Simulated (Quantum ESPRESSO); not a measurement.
# LaW (Pm-3m): from the cell to the phonon bands

How does LaW (Pm-3m) vibrate, and is this structure a minimum?

Method: DFT LDA, scalar-relativistic, plane waves, JTH PAW pseudopotentials, in Quantum ESPRESSO 7.5.

The structure was built from a prototype and need not be the compound's stable phase.

## 1. Set-up

It takes space group Pm-3m (No. 221, cubic). Conventional cell: a = 3.688 Å, b = 3.688 Å, c = 3.688 Å, α = 90.00°, β = 90.00°, γ = 90.00°. La has 8 W at 3.19 Å nearest. Nearest to W lie 8 La at 3.19 Å. Farther neighbours are not listed.

## 2. A first look

Before anything dear is run, a loose run with smearing shows whether this is a metal and how far the cell is from rest.

Input file probe.in:

```
 &control
    calculation='scf',
    prefix='x',
    outdir='./tmp',
    pseudo_dir='./pseudo',
    tprnfor=.true.,
    tstress=.true.,
    verbosity='high',
 /
 &system
    ibrav=0,
    nat=2,
    ntyp=2,
    ecutwfc=40.0,
    ecutrho=200.0,
    occupations='smearing',
    smearing='gaussian',
    degauss=0.01,
 /
 &electrons
    conv_thr=1.0d-07,
    mixing_beta=0.7,
    electron_maxstep=100,
 /
ATOMIC_SPECIES
 La    138.9055  La.upf
 W     183.8400  W.upf
CELL_PARAMETERS angstrom
     3.687956950    0.000000000    0.000000000
     0.000000000    3.687956950    0.000000000
     0.000000000    0.000000000    3.687956950
ATOMIC_POSITIONS crystal
 La     0.000000000   0.000000000   0.000000000
 W      0.500000000   0.500000000   0.500000000
K_POINTS automatic
 6 6 6 0 0 0
```

On the command line:

```
> OMP_NUM_THREADS=1 mpirun -n 4 pw.x -nk 4 -in probe.in > probe.out
```

The log of the run:

```text
[banners, grids, parts of the stress and lines that vanish by symmetry left out]
Program PWSCF v.7.5
     file La.upf: wavefunction(s)  5S 6S 5P 0P 5D 0D 4F 0F renormalized
     file W.upf: wavefunction(s)  5S 6S 5P 6P 5D 0D renormalized
[...]
kinetic-energy cutoff     =      40.0000  Ry
     charge density cutoff     =     200.0000  Ry
     scf convergence threshold =      1.0E-07
[...]
Exchange-correlation= SLA PW NOGX NOGC
                           (   1   4   0   0   0   0   0)
[...]
48 Sym. Ops., with inversion, found
[...]
(     0          1          0      )
                  (     0          0          1      )
[...]
(  0.0000000  1.0000000  0.0000000 )
                  (  0.0000000  0.0000000  1.0000000 )
[...]
(     0         -1          0      )
[...]
(  0.0000000 -1.0000000  0.0000000 )
[...]
(     0          0          1      )
                  (     1          0          0      )
[...]
( -1.0000000  0.0000000  0.0000000 )
                  (  0.0000000  1.0000000  0.0000000 )
[...]
number of k points=    20  Gaussian smearing, width (Ry)=  0.0100
[...]
End of self-consistent calculation
[...]
the Fermi energy is    14.2742 ev
!    total energy              =   -1186.65425314 Ry
[...]
convergence has been achieved in  12 iterations
[...]
atom    1 type  1   force =     0.00000000    0.00000000    0.00000000
     atom    2 type  2   force =     0.00000000    0.00000000    0.00000000
[...]
Total force =     0.000000     Total SCF correction =     0.000000
[...]
total   stress  (Ry/bohr**3)                   (kbar)     P=     -104.95
[...]
XML data file, charge density, pseudopotentials, collected wavefunctions

   JOB DONE.
```

It took 7.9 s on 4 MPI ranks of Arm Neoverse V1, shared host.

Numbers from this step:

| Property | Result |
| --- | --- |
| volume per atom | 25.08 Å³ |
| pressure | -10.50 GPa |
| gap on the k-mesh | 0 eV |

No gap opens on this mesh, so smearing is kept; the start stands at -10 GPa.

## 3. Relaxing the cell and atoms

The relaxation runs at a cutoff a fifth above that of the response, since stress converges more slowly with the basis than frequencies do. Forces and stress are brought to rest with tight thresholds.

Input file relax.in:

```
 &control
    calculation='vc-relax',
    prefix='x',
    outdir='./tmp',
    pseudo_dir='./pseudo',
    tprnfor=.true.,
    tstress=.true.,
    forc_conv_thr=2.0d-05,
    etot_conv_thr=1.0d-07,
    nstep=40,
 /
 &system
    ibrav=0,
    nat=2,
    ntyp=2,
    ecutwfc=48,
    ecutrho=240.0,
    occupations='smearing',
    smearing='gaussian',
    degauss=0.02,
 /
 &electrons
    conv_thr=1.0d-11,
    mixing_beta=0.7,
    electron_maxstep=100,
 /
 &ions
 /
 &cell
    press_conv_thr=0.2,
 /
ATOMIC_SPECIES
 La    138.9055  La.upf
 W     183.8400  W.upf
CELL_PARAMETERS angstrom
     3.687956950    0.000000000    0.000000000
     0.000000000    3.687956950    0.000000000
     0.000000000    0.000000000    3.687956950
ATOMIC_POSITIONS crystal
 La     0.000000000   0.000000000   0.000000000
 W      0.500000000   0.500000000   0.500000000
K_POINTS automatic
 8 8 8 0 0 0
```

On the command line:

```
> OMP_NUM_THREADS=1 mpirun -n 4 pw.x -nk 4 -in relax.in > relax.out
```

The log of the run:

```text
[banners, grids, parts of the stress and lines that vanish by symmetry left out]
[banner, memory and clock lines left out]
Program PWSCF v.7.5

[...]
kinetic-energy cutoff     =      48.0000  Ry
     charge density cutoff     =     240.0000  Ry
     scf convergence threshold =      1.0E-11
[...]
energy convergence thresh.=      1.0E-07
     force convergence thresh. =      2.0E-05
     press convergence thresh. =      2.0E-01
     Exchange-correlation= SLA PW NOGX NOGC
                           (   1   4   0   0   0   0   0)
[...]
48 Sym. Ops., with inversion, found
[...]
number of k points=    35  Gaussian smearing, width (Ry)=  0.0200
[...]
End of self-consistent calculation
[...]
the Fermi energy is    14.2653 ev
!    total energy              =   -1186.66357561 Ry
[...]
convergence has been achieved in  15 iterations
[...]
atom    1 type  1   force =     0.00000000    0.00000000    0.00000000
     atom    2 type  2   force =     0.00000000    0.00000000    0.00000000
     Total force =     0.000000     Total SCF correction =     0.000000
[...]
total   stress  (Ry/bohr**3)                   (kbar)     P=      -99.24
[...]
number of bfgs steps    =   0
[...]
CELL_PARAMETERS (angstrom)
[...]
ATOMIC_POSITIONS (crystal)
La               0.0000000000        0.0000000000        0.0000000000
W                0.5000000000        0.5000000000        0.5000000000
[...]
New effective cutoffs (rho, wfc):  247.24   49.65
[...]
End of self-consistent calculation
[...]
the Fermi energy is    15.1655 ev
!    total energy              =   -1186.67317097 Ry
[...]
convergence has been achieved in  23 iterations
[...]
atom    1 type  1   force =     0.00000000    0.00000000    0.00000000
     atom    2 type  2   force =     0.00000000    0.00000000    0.00000000
     Total force =     0.000000     Total SCF correction =     0.000000
[...]
total   stress  (Ry/bohr**3)                   (kbar)     P=      -66.96
[...]
number of bfgs steps    =   1
[...]
CELL_PARAMETERS (angstrom)
[...]
ATOMIC_POSITIONS (crystal)
La               0.0000000000        0.0000000000        0.0000000000
W                0.5000000000        0.5000000000        0.5000000000
[...]
New effective cutoffs (rho, wfc):  260.47   52.31
[...]
c_bands:  1 eigenvalues not converged
[...]
End of self-consistent calculation
[...]
the Fermi energy is    16.6356 ev
!    total energy              =   -1186.67918260 Ry
[...]
convergence has been achieved in  32 iterations
[...]
atom    1 type  1   force =     0.00000000    0.00000000    0.00000000
     atom    2 type  2   force =     0.00000000    0.00000000    0.00000000
     Total force =     0.000000     Total SCF correction =     0.000000
[...]
total   stress  (Ry/bohr**3)                   (kbar)     P=       -1.78
[...]
number of bfgs steps    =   2
[...]
CELL_PARAMETERS (angstrom)
[...]
ATOMIC_POSITIONS (crystal)
[...]
New effective cutoffs (rho, wfc):  260.83   52.38
[...]
End of self-consistent calculation
[...]
the Fermi energy is    16.6758 ev
!    total energy              =   -1186.67918582 Ry
[...]
convergence has been achieved in  17 iterations
[...]
atom    1 type  1   force =     0.00000000    0.00000000    0.00000000
     atom    2 type  2   force =     0.00000000    0.00000000    0.00000000
     Total force =     0.000000     Total SCF correction =     0.000000
[...]
total   stress  (Ry/bohr**3)                   (kbar)     P=        0.23
[...]
number of bfgs steps    =   3
[...]
CELL_PARAMETERS (angstrom)
[...]
ATOMIC_POSITIONS (crystal)
[...]
New effective cutoffs (rho, wfc):  260.78   52.38
[...]
End of self-consistent calculation
[...]
the Fermi energy is    16.6712 ev
!    total energy              =   -1186.67918588 Ry
[...]
convergence has been achieved in  16 iterations
[...]
atom    1 type  1   force =     0.00000000    0.00000000    0.00000000
     atom    2 type  2   force =     0.00000000    0.00000000    0.00000000
     Total force =     0.000000     Total SCF correction =     0.000000
[...]
total   stress  (Ry/bohr**3)                   (kbar)     P=        0.00
[...]
bfgs converged in   5 scf cycles and   4 bfgs steps
[...]
End of BFGS Geometry Optimization
     Final enthalpy           =   -1186.6791858786 Ry
     File ./tmp/x.bfgs deleted, as requested
[...]
CELL_PARAMETERS (angstrom)
[...]
ATOMIC_POSITIONS (crystal)
La               0.0000000000        0.0000000000        0.0000000000
W                0.5000000000        0.5000000000        0.5000000000
[...]
Final scf calculation at the relaxed structure.
[...]
kinetic-energy cutoff     =      48.0000  Ry
     charge density cutoff     =     240.0000  Ry
     scf convergence threshold =      1.0E-13
[...]
press convergence thresh. =      2.0E-01
     Exchange-correlation= SLA PW NOGX NOGC
                           (   1   4   0   0   0   0   0)
[...]
48 Sym. Ops., with inversion, found
[...]
number of k points=    35  Gaussian smearing, width (Ry)=  0.0200
[...]
c_bands:  1 eigenvalues not converged
[...]
End of self-consistent calculation
[...]
the Fermi energy is    16.6713 ev
!    total energy              =   -1186.67893750 Ry
[...]
convergence has been achieved in  27 iterations
[...]
atom    1 type  1   force =     0.00000000    0.00000000    0.00000000
     atom    2 type  2   force =     0.00000000    0.00000000    0.00000000
     Total force =     0.000000     Total SCF correction =     0.000000
[...]
total   stress  (Ry/bohr**3)                   (kbar)     P=       -1.23
[...]
XML data file, charge density, pseudopotentials, collected wavefunctions
```

Run time: 92 s. Hardware: 4 MPI ranks; 6.1 min of CPU time.

The steps of the relaxation:

| step | energy less that of the first step (eV) | largest force (eV/Å) | pressure (GPa) | volume (Å³) |
| --- | --- | --- | --- | --- |
| 1 | 0.0000 | 0.0000 | -9.92 | 50.16 |
| 2 | -0.1306 | 0.0000 | -6.70 | 47.66 |
| 3 | -0.2123 | 0.0000 | -0.18 | 44.08 |
| 4 | -0.2124 | 0.0000 | 0.02 | 43.99 |
| 5 | -0.2124 | 0.0000 | 0.00 | 44.00 |
| 6 | -0.2090 | 0.0000 | -0.12 | 44.00 |

| conventional cell, symmetrised | before | after | change |
| --- | --- | --- | --- |
| a (Å) | 3.688 | 3.530 | -4.3 % |
| b (Å) | 3.688 | 3.530 | -4.3 % |
| c (Å) | 3.688 | 3.530 | -4.3 % |
| volume (Å³/atom) | 25.08 | 22.00 | -12.3 % |

The relaxed structure:

```
La W
1.0
     3.53032    0.00000    0.00000
     0.00000    3.53032    0.00000
     0.00000    0.00000    3.53032
La W
1 1
Direct
  0.00000 0.00000 0.00000
  0.50000 0.50000 0.50000
```

The last row of the table of steps is pw.x's closing run on a basis chosen anew for the final cell, so its energy can jump.

This step gave:

* volume per atom: 22.00 Å³
* pressure: -0.123 GPa

The volume changes by -12.3 % from the cell with which this run began.

## 4. Relaxing the cell and atoms

A variable-cell run keeps the plane waves of its start, so its end shows a stress on a fresh basis; a second run from that cell removes it.

relax.in, as its differences from that of step 3:

```diff
@@ -35,5 +35,5 @@
 CELL_PARAMETERS angstrom
-     3.687956950    0.000000000    0.000000000
-     0.000000000    3.687956950    0.000000000
-     0.000000000    0.000000000    3.687956950
+     3.530315962    0.000000000    0.000000000
+     0.000000000    3.530315962    0.000000000
+     0.000000000    0.000000000    3.530315962
 ATOMIC_POSITIONS crystal
```

The log of the run:

```text
[banners, grids, parts of the stress and lines that vanish by symmetry left out]
[banner, memory and clock lines left out]
Program PWSCF v.7.5

[...]
kinetic-energy cutoff     =      48.0000  Ry
     charge density cutoff     =     240.0000  Ry
     scf convergence threshold =      1.0E-11
[...]
energy convergence thresh.=      1.0E-07
     force convergence thresh. =      2.0E-05
     press convergence thresh. =      2.0E-01
     Exchange-correlation= SLA PW NOGX NOGC
                           (   1   4   0   0   0   0   0)
[...]
48 Sym. Ops., with inversion, found
[...]
number of k points=    35  Gaussian smearing, width (Ry)=  0.0200
[...]
End of self-consistent calculation
[...]
the Fermi energy is    16.6713 ev
!    total energy              =   -1186.67893750 Ry
[...]
convergence has been achieved in  14 iterations
[...]
atom    1 type  1   force =     0.00000000    0.00000000    0.00000000
     atom    2 type  2   force =     0.00000000    0.00000000    0.00000000
     Total force =     0.000000     Total SCF correction =     0.000000
[...]
total   stress  (Ry/bohr**3)                   (kbar)     P=       -1.21
[...]
number of bfgs steps    =   0
[...]
CELL_PARAMETERS (angstrom)
[...]
ATOMIC_POSITIONS (crystal)
La               0.0000000000        0.0000000000        0.0000000000
W                0.5000000000        0.5000000000        0.5000000000
[...]
New effective cutoffs (rho, wfc):  239.59   48.00
[...]
End of self-consistent calculation
[...]
the Fermi energy is    16.6834 ev
!    total energy              =   -1186.67893865 Ry
[...]
convergence has been achieved in  13 iterations
[...]
atom    1 type  1   force =     0.00000000    0.00000000    0.00000000
     atom    2 type  2   force =     0.00000000    0.00000000    0.00000000
     Total force =     0.000000     Total SCF correction =     0.000000
[...]
total   stress  (Ry/bohr**3)                   (kbar)     P=       -0.61
[...]
number of bfgs steps    =   1
[...]
CELL_PARAMETERS (angstrom)
[...]
ATOMIC_POSITIONS (crystal)
La               0.0000000000        0.0000000000        0.0000000000
W                0.5000000000        0.5000000000        0.5000000000
[...]
New effective cutoffs (rho, wfc):  239.69   48.02
[...]
End of self-consistent calculation
[...]
the Fermi energy is    16.6955 ev
!    total energy              =   -1186.67893904 Ry
[...]
convergence has been achieved in  19 iterations
[...]
atom    1 type  1   force =     0.00000000    0.00000000    0.00000000
     atom    2 type  2   force =     0.00000000    0.00000000    0.00000000
     Total force =     0.000000     Total SCF correction =     0.000000
[...]
total   stress  (Ry/bohr**3)                   (kbar)     P=       -0.01
[...]
number of bfgs steps    =   2
[...]
small trust_radius: resetting bfgs history
[...]
CELL_PARAMETERS (angstrom)
[...]
ATOMIC_POSITIONS (crystal)
La               0.0000000000        0.0000000000        0.0000000000
W                0.5000000000        0.5000000000        0.5000000000
[...]
New effective cutoffs (rho, wfc):  239.69   48.02
[...]
End of self-consistent calculation
[...]
the Fermi energy is    16.6956 ev
!    total energy              =   -1186.67893904 Ry
[...]
convergence has been achieved in   8 iterations
[...]
atom    1 type  1   force =     0.00000000    0.00000000    0.00000000
     atom    2 type  2   force =     0.00000000    0.00000000    0.00000000
     Total force =     0.000000     Total SCF correction =     0.000000
[...]
total   stress  (Ry/bohr**3)                   (kbar)     P=       -0.00
[...]
bfgs converged in   4 scf cycles and   3 bfgs steps
[...]
End of BFGS Geometry Optimization
     Final enthalpy           =   -1186.6789390373 Ry
     File ./tmp/x.bfgs deleted, as requested
[...]
CELL_PARAMETERS (angstrom)
[...]
ATOMIC_POSITIONS (crystal)
La               0.0000000000        0.0000000000        0.0000000000
W                0.5000000000        0.5000000000        0.5000000000
[...]
Final scf calculation at the relaxed structure.
[...]
kinetic-energy cutoff     =      48.0000  Ry
     charge density cutoff     =     240.0000  Ry
     scf convergence threshold =      1.0E-13
[...]
press convergence thresh. =      2.0E-01
     Exchange-correlation= SLA PW NOGX NOGC
                           (   1   4   0   0   0   0   0)
[...]
48 Sym. Ops., with inversion, found
[...]
number of k points=    35  Gaussian smearing, width (Ry)=  0.0200
[...]
c_bands:  1 eigenvalues not converged
[...]
End of self-consistent calculation
[...]
the Fermi energy is    16.6956 ev
!    total energy              =   -1186.67893316 Ry
[...]
convergence has been achieved in  21 iterations
[...]
atom    1 type  1   force =     0.00000000    0.00000000    0.00000000
     atom    2 type  2   force =     0.00000000    0.00000000    0.00000000
     Total force =     0.000000     Total SCF correction =     0.000000
[...]
total   stress  (Ry/bohr**3)                   (kbar)     P=       -0.02
[...]
XML data file, charge density, pseudopotentials, collected wavefunctions
```

Elapsed: 58 s, on 4 MPI ranks; 3.9 min of CPU time.

Little changed from the start: no atom moved by 0.005 Å and no cell edge by 0.1 %.

The last row of the table of steps is pw.x's closing run on a basis chosen anew for the final cell, so its energy can jump.

Read from the output:

- volume per atom: 21.97 Å³
- pressure: -0.002 GPa

## 5. Self-consistent run for the response

Perturbation theory inherits every error of the wavefunctions, so the threshold is set near the limit of the arithmetic. Smearing stays on, as the first look found no gap above 0.3 eV.

Input file scf.in:

```
 &control
    calculation='scf',
    prefix='x',
    outdir='./tmp',
    pseudo_dir='./pseudo',
    tprnfor=.true.,
    tstress=.true.,
 /
 &system
    ibrav=0,
    nat=2,
    ntyp=2,
    ecutwfc=40.0,
    ecutrho=200.0,
    occupations='smearing',
    smearing='gaussian',
    degauss=0.02,
 /
 &electrons
    conv_thr=1.0d-12,
    mixing_beta=0.7,
    electron_maxstep=100,
 /
ATOMIC_SPECIES
 La    138.9055  La.upf
 W     183.8400  W.upf
CELL_PARAMETERS angstrom
     3.528856166    0.000000000    0.000000000
     0.000000000    3.528856166    0.000000000
     0.000000000    0.000000000    3.528856166
ATOMIC_POSITIONS crystal
 La     0.000000000   0.000000000   0.000000000
 W      0.500000000   0.500000000   0.500000000
K_POINTS automatic
 8 8 8 0 0 0
```

On the command line:

```
> OMP_NUM_THREADS=1 mpirun -n 4 pw.x -nk 4 -in scf.in > scf.out
```

The log of the run:

```text
[banners, grids, parts of the stress and lines that vanish by symmetry left out]
[banner, memory and clock lines left out]
Program PWSCF v.7.5

[...]
kinetic-energy cutoff     =      40.0000  Ry
     charge density cutoff     =     200.0000  Ry
     scf convergence threshold =      1.0E-12
[...]
Exchange-correlation= SLA PW NOGX NOGC
                           (   1   4   0   0   0   0   0)
[...]
48 Sym. Ops., with inversion, found
[...]
number of k points=    35  Gaussian smearing, width (Ry)=  0.0200
[...]
End of self-consistent calculation
[...]
the Fermi energy is    16.6963 ev
!    total energy              =   -1186.67753260 Ry
[...]
convergence has been achieved in  17 iterations
[...]
atom    1 type  1   force =     0.00000000    0.00000000    0.00000000
     atom    2 type  2   force =     0.00000000    0.00000000    0.00000000
     Total force =     0.000000     Total SCF correction =     0.000000
[...]
total   stress  (Ry/bohr**3)                   (kbar)     P=       -0.87
[...]
XML data file, charge density, pseudopotentials, collected wavefunctions
```

Wall time 12 s (4 MPI ranks).

Numbers from this step:

* pressure: -0.08700 GPa

The cell stands at -0.087 GPa, close enough for phonons.

(Part 1 of 3 ends here.)

[Host names and launcher messages were left out of these logs when they were recorded.]

[Logs are printed without paths, hosts, clocks, repeated set-up lines and the standing remarks that a program may print on its own settings, such as how far it seeks lower states.]

[Hosts, paths, dates, database ids (printed as entryN), source tags and the programs' standing remarks are cut or masked in the printed files.]
